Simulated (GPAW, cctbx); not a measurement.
## What do these deviations say about the bonding?

BiRh, P6_3/mmc (no. 194), a = 3.4725 Å, b = 3.4725 Å, c = 8.1183 Å, α = 90.00°, β = 90.00°, γ = 120.00°.

```
atom  mult.    x    y    z
 Bi1      2    0    0    0
 Rh1      2  1/3  2/3  1/4
```

The structure was built from the NiAs structure type, with a starting volume within about 10 % of a database entry's, and then relaxed; it need not be the stable form.

Absolute values of the static structure factors of the conventional cell from DFT (PBE, GPAW) against free spherical atoms, in electrons:

```csv
hkl,d (Å),free atoms,crystal
002,4.059,72.01,71.70
100,3.007,107.92,107.86
101,2.820,64.70,64.69
102,2.416,174.86,174.71
004,2.030,199.80,199.37
103,2.012,57.69,57.45
110,1.736,189.12,189.03
104,1.682,94.43,94.49
112,1.596,62.82,62.95
200,1.504,91.00,91.01
```

**Question.** Which way does charge move, and which reflections show it best?

Project each element's phase sum on the total phase. At low angle |F| should rise if density moves to atoms that scatter in phase and fall if it moves to atoms that scatter against it.

| hkl | Bi in phase | Rh in phase | change (e) | (%) |
| --- | --- | --- | --- | --- |
| 002 | +2.0 | -2.0 | -0.31 | -0.4 |
| 100 | +2.0 | -1.0 | -0.06 | -0.1 |
| 101 | 0.0 | +1.7 | -0.01 | 0.0 |
| 102 | +2.0 | +1.0 | -0.15 | -0.1 |
| 004 | +2.0 | +2.0 | -0.43 | -0.2 |
| 103 | 0.0 | +1.7 | -0.24 | -0.4 |
| 110 | +2.0 | +2.0 | -0.09 | 0.0 |
| 104 | +2.0 | -1.0 | +0.06 | +0.1 |

Low-angle reflections that set elements apart and change by more than 0.05 e: 002, 100 and 103. The real-space density gives Voronoi charges Bi +0.16, Rh -0.16 e. The signs that these charges predict hold for 002 and 100 and fail for 103, so the simple rule can't give the direction here. The reflections see the density near the nuclei and the atoms' change of size and shape; Voronoi cells count what crosses the midplanes.

What the underlying runs cost (BiRh), on shared hosts:

| program | run | level | atoms | k-mesh | cutoff | hardware | wall time |
| --- | --- | --- | --- | --- | --- | --- | --- |
| GPAW | relaxation | PBE | 4 | 5×5×3 | 570 eV | 4 MPI ranks of Arm Neoverse N1 | 3 min |
| GPAW | SCF and density | PBE | 4 | 8×8×3 | 450 eV | 4 MPI ranks of Arm Neoverse N1 | 29 s |
| cctbx | structure factors | – | – | – | – | 1 thread of Arm Neoverse N1 | 0.45 s |

Each time is that of one step. Some steps read the files of earlier runs, which need not all be listed here.

[Outputs are excerpts: Python notices, other lines and further rows are left out; steps that failed or that the build refused (PBEsol, TPSS) are not shown.]

[Logs are printed without paths, hosts, clocks, repeated set-up lines and the standing remarks that a program may print on its own settings, such as how far it seeks lower states.]
